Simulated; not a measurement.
# The 3-layer 1T-ZrS2 (AA) under a gate

How does the 3-layer 1T-ZrS2 (AA) take up charge from its gate?

Main program and level: unnamed code; plane-wave DFT, PBE-D3(BJ), built-in PAW.

### Step 1. The structure

The cell holds 9 atoms: 6 S and 3 Zr. Cell: a = 3.680 Å, b = 3.680 Å, c = 61.952 Å, α = 90.0°, β = 90.0°, γ = 120.0°. Regions: layer 1: 1T-ZrS2, 3 atoms (2 S and 1 Zr); layer 2: 1T-ZrS2, 3 atoms (2 S and 1 Zr); layer 3: 1T-ZrS2, 3 atoms (2 S and 1 Zr). Vacuum lies along c.

### Step 2. Relaxing the slab

The starting cell is a guess, so the in-plane lattice and the atoms are relaxed first, with the slab cut off from its images along the normal.

File input.yaml:

```yaml
crystal:
  lattice:
    - [3.68, 0.0, 0.0]
    - [-1.84, 3.1869734859, 0.0]
    - [0.0, 0.0, 61.9524123884]
  atoms:
    - { symbol: S, position: [0.6666666667, 0.3333333333, 0.3752880494] }
    - { symbol: Zr, position: [0.0, 0.0, 0.4007172781] }
    - { symbol: S, position: [0.3333333333, 0.6666666667, 0.4261465068] }
    - { symbol: S, position: [0.6666666667, 0.3333333333, 0.4745707713] }
    - { symbol: Zr, position: [0.0, 0.0, 0.5] }
    - { symbol: S, position: [0.3333333333, 0.6666666667, 0.5254292287] }
    - { symbol: S, position: [0.6666666667, 0.3333333333, 0.5738534932] }
    - { symbol: Zr, position: [0.0, 0.0, 0.5992827219] }
    - { symbol: S, position: [0.3333333333, 0.6666666667, 0.6247119506] }
  periodic: [true, true, false]
kpoints:
  mp_grid: { grid: [12, 12, 1] }
hamiltonian:
  xc: pbe
  dispersion: d3bj
scf:
  occupations: { method: fermi_dirac, width: 0.05 }
  convergence: { dr2_threshold: 1.0e-09 }
relax:
  f_tol: 0.004
  max_steps: 90
  cell: {}
output:
  write_potential: true
  write_density: true
  volumetric_format: npy
```

Command:

```
dft run input.yaml --threads 4 --pin off --max-ram 16384MiB --backend cpu --events-out ev --progress --plain --runs-dir out
```

Numbers of over 12 decimals in the logs are rounded to 6 here.

What it wrote:

```text
Warning: relax.cell: scf.convergence.dr2_threshold = 1e-9 eV is looser than the 1.38926344052e-10 eV advised for a relaxation that steers and ends on the stress (1e-10 eV for each atom of the cell: 9, times the square of relax.cell.stress_2d_tol = 0.05 N/m over 25.5 Å (the atoms' height at the walk's start and 5 Å past either face), 1.964e-2 GPa, over a crystal's default 0.05). What an SCF threshold leaves in a stress goes as its square root, and in the free energy as the threshold itself, and one threshold admits the most on a small cell: [figures from the program's tests cut] Set scf.convergence.dr2_threshold to 1.38926344052e-10 eV or tighter. [rest of the remark cut]
Engine: dft, aarch64-unknown-linux-gnu
Pseudopotentials: kind: paw
Pseudopotential: S, paw, valence charge 6, recommended cutoff 420 eV (normal), S.paw
Pseudopotential: Zr, paw, valence charge 12, recommended cutoff 420 eV (normal), Zr.paw
Functional definition: PBE
  parameter kappa = 0.804
  parameter beta = 0.066725
  exchange = pbe_x(kappa = kappa, mu = beta*pi^2/3)
  correlation = pbe_c(beta = beta)
Crystal: 9 atoms, lattice volume = 726.582 Å³
Basis set: ecut = 420 eV, 14175 PW (Γ), exchange–correlation on 50×50×864 points (8 copies of the dense FFT grid, shifted against one another)
Bands: 45, of which v1, the nominal top of the filled ones, is band 36 counted from 1 (35 counted from 0)
Symmetry: 12 space group operations
Space group: P-3m1 (ITA 164), of the structure as read, at distance tolerance 9.0e-5 Å
k-points: 19 of 144
Non-local potential: S, projectors of the file, l = 0: 2, l = 1: 2, l = 2: 2
Non-local potential: Zr, projectors of the file, l = 0: 3, l = 1: 2, l = 2: 2, l = 3: 2
PAW form: soft (Blöchl's): semilocal exchange-correlation on the pseudo side does not see the compensation charge
PAW one-centre angular grid: S, 110 points (default); XC on 64 Gauss nodes
PAW one-centre angular grid: Zr, 590 points (default); XC on 64 Gauss nodes
Initial density: superposition of atomic densities (neutral atoms: chi_scale 0, normalization atom), corrected by the library's trained network
Initial wavefunctions: pseudopotential atomic-orbital guess
Functional: x = pbe(κ = 0.804, μ = 0.219515), c = pbe(β = 0.066725)
SCF iter   1: F=—  HF=-17980.076924 eV  |F-HF|=—  |Δ(HF+E_count)|=         —  Δρ=7.03e-4  dr2=1.73e-2  ethr=1.77e-3  ⟨swp⟩=10.1  Hψ=4968  notcnv=0  defer=3
preconditioner: auto → Resta (q_TF=auto, 1.856 Å⁻¹)  ε∞=2.9  [insulator: Δε(μ)=0.711 eV  Ē_g=6.886 eV  σ=0.050 eV  W_gap=1.00  n_scr=36 (ndim 8)  ℏωp=9.5 eV  f_vac=0.693  D(μ)=0.00/eV (n_scr^D=0)  ε∞_Penn≈2.9  vacuum switching on, ρ_ref=3.4e-3 e/Å³]
SCF iter   2: F=—  HF=-17980.076278 eV  |F-HF|=—  |Δ(HF+E_count)|=   6.45e-4  Δρ=5.57e-4  dr2=1.25e-2  ethr=2.40e-5  ⟨swp⟩=3.3  Hψ=2118  notcnv=0  defer=37
SCF iter   3: F=—  HF=-17980.075289 eV  |F-HF|=—  |Δ(HF+E_count)|=   9.89e-4  Δρ=2.49e-4  dr2=7.51e-4  ethr=1.74e-5  ⟨swp⟩=2.0  Hψ=1055  notcnv=0  defer=37
SCF iter   4: F=—  HF=-17980.076205 eV  |F-HF|=—  |Δ(HF+E_count)|=   9.16e-4  Δρ=1.02e-4  dr2=1.85e-4  ethr=1.04e-6  ⟨swp⟩=3.1  Hψ=1646  notcnv=0  defer=37
SCF iter   5: F=—  HF=-17980.076334 eV  |F-HF|=—  |Δ(HF+E_count)|=   1.29e-4  Δρ=4.07e-5  dr2=2.48e-5  ethr=2.57e-7  ⟨swp⟩=2.4  Hψ=1439  notcnv=0  defer=37
SCF iter   6: F=—  HF=-17980.076566 eV  |F-HF|=—  |Δ(HF+E_count)|=   2.32e-4  Δρ=1.47e-5  dr2=4.66e-6  ethr=3.44e-8  ⟨swp⟩=2.7  Hψ=1611  notcnv=0  defer=37
SCF iter   7: F=—  HF=-17980.076846 eV  |F-HF|=—  |Δ(HF+E_count)|=   2.80e-4  Δρ=5.62e-6  dr2=3.26e-7  ethr=6.47e-9  ⟨swp⟩=3.2  Hψ=1610  notcnv=0  defer=38
SCF iter   8: F=—  HF=-17980.076847 eV  |F-HF|=—  |Δ(HF+E_count)|=   9.62e-7  Δρ=3.95e-6  dr2=3.64e-7  ethr=4.53e-10  ⟨swp⟩=3.3  Hψ=1839  notcnv=0  defer=38
SCF iter   9: F=—  HF=-17980.076847 eV  |F-HF|=—  |Δ(HF+E_count)|=   4.80e-8  Δρ=6.09e-7  dr2=4.53e-9  ethr=4.53e-10  ⟨swp⟩=2.1  Hψ=1145  notcnv=0  defer=38
SCF iter  10: F=-17980.076847 eV  HF=-17980.076847 eV  |F-HF|=2.28e-9  |Δ(HF+E_count)|=   1.13e-8  Δρ=2.45e-7  dr2=5.43e-10  ethr=1.39e-12  ⟨swp⟩=12.3  Hψ=7346  notcnv=0
SCF 1 converged in 10 iterations: F = -17980.076847 eV  dr2 = 5.43e-10
  greatest PAW one-centre occupation: 0.995 electrons in one spin orbital (limit 2), on the Zr atom at site 4 (counted from 0), in its partial waves of l = 0
relax step   1: F+E_penalty+E_count = -17980.07684663 eV  Δ(F+E_penalty+E_count) = +0.000e0 eV  max|allowed force component| = 1.362e0 eV/Å  Δτ_max = 0.0000 Å  P = -11.510 N/m  Ω = 726.582 Å³  fix = [c, alpha, beta]  reactions: c -0.000 N/m  (10 SCF iters, accepted)
Crystal: 9 atoms, lattice volume = 712.403 Å³
Basis set: ecut = 420 eV, 13719 PW (Γ), exchange–correlation on 50×50×864 points (8 copies of the dense FFT grid, shifted against one another)
Initial density: handed on by an earlier stage of this run
Initial wavefunctions: those handed on with the density
iter 1 solved again at ethr=1.28e-3 eV; its pass at ethr=3.10e-3 eV (dr2=9.21e-1 eV) is discarded
SCF iter   1: F=—  HF=-17980.671430 eV  |F-HF|=—  |Δ(HF+E_count)|=         —  Δρ=6.02e-3  dr2=1.04e0  ethr=1.28e-3  ⟨swp⟩=2.0  Hψ=5630  notcnv=0
preconditioner: auto → Resta (q_TF=auto, 1.862 Å⁻¹)  ε∞=2.8  [insulator: Δε(μ)=1.114 eV  Ē_g=7.204 eV  σ=0.050 eV  W_gap=1.00  n_scr=36 (ndim 8)  ℏωp=9.6 eV  f_vac=0.699  D(μ)=0.00/eV (n_scr^D=0)  ε∞_Penn≈2.8  vacuum switching on, ρ_ref=3.8e-3 e/Å³]
SCF iter   2: F=—  HF=-17980.465901 eV  |F-HF|=—  |Δ(HF+E_count)|=   2.06e-1  Δρ=2.77e-3  dr2=9.47e-2  ethr=1.28e-3  ⟨swp⟩=3.1  Hψ=1614  notcnv=0
SCF iter   3: F=—  HF=-17980.443943 eV  |F-HF|=—  |Δ(HF+E_count)|=   2.20e-2  Δρ=1.04e-3  dr2=1.04e-2  ethr=1.31e-4  ⟨swp⟩=2.9  Hψ=1827  notcnv=0
SCF iter   4: F=—  HF=-17980.442338 eV  |F-HF|=—  |Δ(HF+E_count)|=   1.61e-3  Δρ=3.78e-4  dr2=2.47e-3  ethr=1.45e-5  ⟨swp⟩=3.2  Hψ=1863  notcnv=0  defer=1
SCF iter   5: F=—  HF=-17980.442257 eV  |F-HF|=—  |Δ(HF+E_count)|=   8.08e-5  Δρ=1.96e-4  dr2=1.17e-3  ethr=3.43e-6  ⟨swp⟩=2.8  Hψ=1432  notcnv=0  defer=1
SCF iter   6: F=—  HF=-17980.442184 eV  |F-HF|=—  |Δ(HF+E_count)|=   7.30e-5  Δρ=6.96e-5  dr2=1.12e-4  ethr=1.63e-6  ⟨swp⟩=2.2  Hψ=1110  notcnv=0  defer=1
SCF iter   7: F=—  HF=-17980.442186 eV  |F-HF|=—  |Δ(HF+E_count)|=   2.10e-6  Δρ=1.50e-5  dr2=1.97e-6  ethr=1.56e-7  ⟨swp⟩=3.1  Hψ=1542  notcnv=0  defer=1
SCF iter   8: F=—  HF=-17980.442446 eV  |F-HF|=—  |Δ(HF+E_count)|=   2.60e-4  Δρ=4.31e-6  dr2=3.42e-7  ethr=2.73e-9  ⟨swp⟩=3.3  Hψ=1947  notcnv=0  defer=1
[...]
SCF iter   6: F=—  HF=-17980.656232 eV  |F-HF|=—  |Δ(HF+E_count)|=   7.92e-5  Δρ=5.60e-5  dr2=1.63e-5  ethr=3.04e-7  ⟨swp⟩=3.1  Hψ=1840  notcnv=0
SCF iter   7: F=—  HF=-17980.656298 eV  |F-HF|=—  |Δ(HF+E_count)|=   6.63e-5  Δρ=1.34e-5  dr2=3.04e-6  ethr=2.26e-8  ⟨swp⟩=3.2  Hψ=1693  notcnv=0
SCF iter   8: F=—  HF=-17980.656573 eV  |F-HF|=—  |Δ(HF+E_count)|=   2.75e-4  Δρ=5.45e-6  dr2=5.81e-7  ethr=4.22e-9  ⟨swp⟩=3.1  Hψ=1620  notcnv=0
SCF iter   9: F=—  HF=-17980.656573 eV  |F-HF|=—  |Δ(HF+E_count)|=   4.74e-8  Δρ=1.85e-6  dr2=2.31e-8  ethr=8.07e-10  ⟨swp⟩=2.6  Hψ=1411  notcnv=0
SCF iter  10: F=—  HF=-17980.656573 eV  |F-HF|=—  |Δ(HF+E_count)|=   1.67e-8  Δρ=4.30e-7  dr2=2.37e-9  ethr=3.21e-11  ⟨swp⟩=3.4  Hψ=1986  notcnv=0
SCF iter  11: F=-17980.656573 eV  HF=-17980.656573 eV  |F-HF|=2.55e-11  |Δ(HF+E_count)|=   1.78e-9  Δρ=1.26e-7  dr2=2.97e-10  ethr=1.39e-12  ⟨swp⟩=11.2  Hψ=6625  notcnv=0
SCF 3 converged in 11 iterations: F = -17980.656573 eV  dr2 = 2.97e-10
relax step   3: F+E_penalty+E_count = -17980.65657293 eV  Δ(F+E_penalty+E_count) = -2.141e-1 eV  max|allowed force component| = 8.079e-2 eV/Å  Δτ_max = 0.1935 Å  P = -1.170 N/m  Ω = 713.399 Å³  energy of the carried Pulay correction = +3.175e-4 eV  fix = [c, alpha, beta]  reactions: c -0.000 N/m  (11 SCF iters, accepted)
[...]
relax step   4: F+E_penalty+E_count = -17980.68910419 eV  Δ(F+E_penalty+E_count) = -3.253e-2 eV  max|allowed force component| = 5.942e-2 eV/Å  Δτ_max = 0.1946 Å  P = -0.158 N/m  Ω = 709.211 Å³  energy of the carried Pulay correction = +4.196e-4 eV  fix = [c, alpha, beta]  reactions: c -0.000 N/m  (11 SCF iters, accepted)
[...]
relax step   5: F+E_penalty+E_count = -17980.69259828 eV  Δ(F+E_penalty+E_count) = -3.494e-3 eV  max|allowed force component| = 2.802e-2 eV/Å  Δτ_max = 0.1584 Å  P = +0.080 N/m  Ω = 710.114 Å³  energy of the carried Pulay correction = +3.975e-4 eV  fix = [c, alpha, beta]  reactions: c +0.000 N/m  (12 SCF iters, accepted)
[...]
relax step   6: F+E_penalty+E_count = -17980.69425573 eV  Δ(F+E_penalty+E_count) = -1.657e-3 eV  max|allowed force component| = 7.937e-3 eV/Å  Δτ_max = 0.0342 Å  P = +0.011 N/m  Ω = 710.608 Å³  energy of the carried Pulay correction = +3.855e-4 eV  fix = [c, alpha, beta]  reactions: c +0.000 N/m  (10 SCF iters, accepted)
[...]
relax step   7: F+E_penalty+E_count = -17980.69450473 eV  Δ(F+E_penalty+E_count) = -2.490e-4 eV  max|allowed force component| = 1.419e-3 eV/Å  Δτ_max = 0.0193 Å  P = -0.007 N/m  Ω = 710.604 Å³  energy of the carried Pulay correction = +3.856e-4 eV  fix = [c, alpha, beta]  reactions: c -0.000 N/m  (10 SCF iters, accepted)
Initial wavefunctions: pseudopotential atomic-orbital guess (no wavefunctions were taken with the density)
iter 1 solved again at ethr=5.05e-8 eV; its pass at ethr=3.10e-3 eV (dr2=3.63e-5 eV) is discarded
SCF iter   1: F=—  HF=-17980.693664 eV  |F-HF|=—  |Δ(HF+E_count)|=         —  Δρ=1.06e-5  dr2=9.57e-8  ethr=5.05e-8  ⟨swp⟩=7.0  Hψ=9822  notcnv=0
preconditioner: auto → Resta (q_TF=auto, 1.863 Å⁻¹)  ε∞=2.8  [insulator: Δε(μ)=0.973 eV  Ē_g=7.265 eV  σ=0.050 eV  W_gap=1.00  n_scr=36 (ndim 8)  ℏωp=9.7 eV  f_vac=0.709  D(μ)=0.00/eV (n_scr^D=0)  ε∞_Penn≈2.8  vacuum switching on, ρ_ref=3.8e-3 e/Å³]
SCF iter   2: F=—  HF=-17980.694066 eV  |F-HF|=—  |Δ(HF+E_count)|=   4.03e-4  Δρ=5.43e-6  dr2=2.58e-8  ethr=1.33e-10  ⟨swp⟩=3.8  Hψ=2397  notcnv=0
SCF iter   3: F=—  HF=-17980.694067 eV  |F-HF|=—  |Δ(HF+E_count)|=   7.73e-8  Δρ=1.25e-6  dr2=2.12e-8  ethr=3.58e-11  ⟨swp⟩=2.5  Hψ=1706  notcnv=0
SCF iter   4: F=-17980.694067 eV  HF=-17980.694067 eV  |F-HF|=2.47e-10  |Δ(HF+E_count)|=   2.41e-9  Δρ=2.60e-7  dr2=1.87e-10  ethr=1.39e-12  ⟨swp⟩=15.2  Hψ=8310  notcnv=0
SCF 8 converged in 4 iterations: F = -17980.694067 eV  dr2 = 1.87e-10
relax step   8: F+E_penalty+E_count = -17980.69406655 eV  Δ(F+E_penalty+E_count) = +4.382e-4 eV  max|allowed force component| = 1.313e-3 eV/Å  Δτ_max = 0.0000 Å  P = -0.004 N/m  Ω = 710.604 Å³  fix = [c, alpha, beta]  reactions: c -0.000 N/m  stress off target by 4.38e-3 N/m on what of the cell is left free  SCF on the basis re-selected at this cell (its energy is not comparable with the rows above)  (4 SCF iters)
basis re-selected at this cell: Δ(F+E_penalty+E_count) = +4.382e-4 eV, ΔP = +0.002 N/m vs the last step (what re-selecting the basis moved, of the pressure what is left beyond the Pulay correction that the steps carried, after the strain that the cell walked since its last selection, with what the two solves' SCF thresholds leave and, on support functions, any second-order correction that the steps lacked; it is no m [...]
SCF converged after 4 iterations
Free energy (F): -17980.694067 eV
Harris-Foulkes:  -17980.694067 eV  (|F-HF|=2.47e-10)
Internal energy: -17980.694059 eV  (E = F + TS)
E sigma→0 (E₀):  -17980.694063 eV
Entropy (-TS):   -0.000008 eV (-0.001 meV/atom)
Fermi energy:    -5.874836 eV
--- Per-component energies (eV) ---
  E_band       = -1457.513102
  E_kinetic    = 1641.959821
  E_local      = -409654.775533  (includes V_loc(G=0)·N_el)
  E_nonlocal   = 403.983212
  E_hartree    = 203760.439174
  E_xc         = -1071.307753
  E_vxc        = -1101.843537  (∫ρ·V_xc dr)
  E_paw        = -12461.595291  (= ΣΔE_a)
  E_vpaw       = -267.715390  (= ΣTr[D̂ρ^β])
  E_aug_tail   = 0.000080  (compensation charges beyond the density's cutoff)
  E_ewald      = 199403.494733
  E_disp       = -2.892501  (pairwise vdW)
  E_smearing   = -0.000008  (= −TS)
  E_closure    = 0.000000  (closes the sum)
  Σ components = -17980.694067   (vs F -17980.694067, Δ=0.00e0)
--- Forces (eV/Å), atoms counted from 1 ---
  atom   1  S      0.00000000     0.00000000     0.00004337
  atom   2  Zr    -0.00000000    -0.00000000     0.00022240
  atom   3  S      0.00000000    -0.00000000    -0.00131253
  atom   4  S      0.00000000     0.00000000     0.00123490
  atom   5  Zr    -0.00000000    -0.00000000     0.00000000
  atom   6  S     -0.00000000    -0.00000000    -0.00123490
  atom   7  S      0.00000000     0.00000000     0.00131253
  atom   8  Zr    -0.00000000     0.00000000    -0.00022240
  atom   9  S     -0.00000000    -0.00000000    -0.00004337
  max |Σ_I F_I| component: 1.84e-17 eV/Å
--- 2D stress c σ (N/m, compression-positive) ---
       -0.004376      -0.000000      -0.000000
       -0.000000      -0.004376      -0.000000
       -0.000000      -0.000000      -0.000000
  P = ½ c Tr σ = -0.0044 N/m
--- Band table (eV; the first three rows and the last of 19) ---
  k-point 0: bands = [... 32 lower, -6.4272, -6.4272, -6.3731, -6.3731, -4.7485, -4.7485, -4.7219, -4.7219, ... 5 higher]
  k-point 1: bands = [... 32 lower, -6.7343, -6.6321, -6.5671, -6.4080, -4.6895, -4.6555, -4.6369, -4.5003, ... 5 higher]
  k-point 2: bands = [... 32 lower, -7.0000, -6.9239, -6.8119, -6.4491, -4.7542, -4.7290, -4.7161, -3.9998, ... 5 higher]
  k-point 18: bands = [... 32 lower, -8.1471, -8.1471, -8.0080, -7.7784, -4.0048, -3.9481, -3.9117, -3.3929, ... 5 higher]
  the weakly bound empty levels are not read free of the cell's end (no_gap_told)
--- Relaxed structure (7 steps of the walk, 7 accepted, 1 SCFs on fresh bases) ---
  F+E_penalty+E_count = -17980.69406655 eV   max|allowed force component| = 1.313e-3 eV/Å   (the final SCF, on the basis selected at the relaxed cell)
  cell:  # Å, volume = 710.6039 Å³
    - [3.639313, 0, 0]
    - [-1.819656, 3.151737, 0]
    - [0, 0, 61.9524123884]
  atoms:
    - { symbol: S, position: [0.666667, 0.333333, 0.383915] }
    - { symbol: Zr, position: [1.2717468413335671e-17, 0, 0.407522] }
    - { symbol: S, position: [0.333333, 0.666667, 0.431079] }
    - { symbol: S, position: [0.666667, 0.333333, 0.476455] }
    - { symbol: Zr, position: [0, 0, 0.500000] }
    - { symbol: S, position: [0.333333, 0.666667, 0.523545] }
    - { symbol: S, position: [0.666667, 0.333333, 0.568921] }
    - { symbol: Zr, position: [-1.2717468413335668e-17, 0, 0.592478] }
    - { symbol: S, position: [0.333333, 0.666667, 0.616085] }
```

It took 2.7 min on 4 threads of Arm Neoverse N1, shared host; peak memory 1.6 GiB; 10 min of CPU time.

The steps of the relaxation:

| step | energy less that of the first step (eV) | largest force component (eV/Å) | volume (Å³) |
| --- | --- | --- | --- |
| 1 | 0.0000 | 1.3620 | 726.58 |
| 2 | -0.3656 | 0.9166 | 712.40 |
| 3 | -0.5797 | 0.0808 | 713.40 |
| 4 | -0.6123 | 0.0594 | 709.21 |
| 5 | -0.6158 | 0.0280 | 710.11 |
| 6 | -0.6174 | 0.0079 | 710.61 |
| 7 | -0.6177 | 0.0014 | 710.60 |
| 8* | -0.6172 | 0.0013 | 710.60 |

Relaxation steps marked * repeat the geometry before them on a plane-wave basis chosen anew for their cell, so energy and pressure can jump there.

The run keeps the 12 symmetry operations that it works with, so distortions that break them were not tested.

| cell as run | before | after | change |
| --- | --- | --- | --- |
| a (Å) | 3.680 | 3.639 | -1.1 % |
| b (Å) | 3.680 | 3.639 | -1.1 % |

The atoms that moved most (Å, along periodic axes as changes of fractional coordinates times the final cell, across vacuum about the mean position):

| atom | dx | dy | dz | length |
| --- | --- | --- | --- | --- |
| S1 | 0.000 | 0.000 | 0.534 | 0.534 |
| S9 | 0.000 | 0.000 | -0.534 | 0.534 |
| Zr2 | 0.000 | 0.000 | 0.422 | 0.422 |
| Zr8 | 0.000 | 0.000 | -0.422 | 0.422 |
| S7 | 0.000 | 0.000 | -0.306 | 0.306 |
| S3 | 0.000 | 0.000 | 0.306 | 0.306 |
| S4 | 0.000 | 0.000 | 0.117 | 0.117 |
| S6 | 0.000 | 0.000 | -0.117 | 0.117 |

The lattice constant a goes from 3.680 to 3.639 Å.

[end of part 1 of 4]

[Logs are printed without paths, hosts, clocks, repeated set-up lines and the standing remarks that a program may print on its own settings, such as how far it seeks lower states.]

[Hosts, paths, dates, database ids (printed as entryN), source tags and the programs' standing remarks are cut or masked in the printed files.]

[Maps of the electrostatic potential energy from the program leave out the sawtooth potential of an applied field or a dipole correction, so their vacuum need not be flat; planar profiles and work functions include it.]
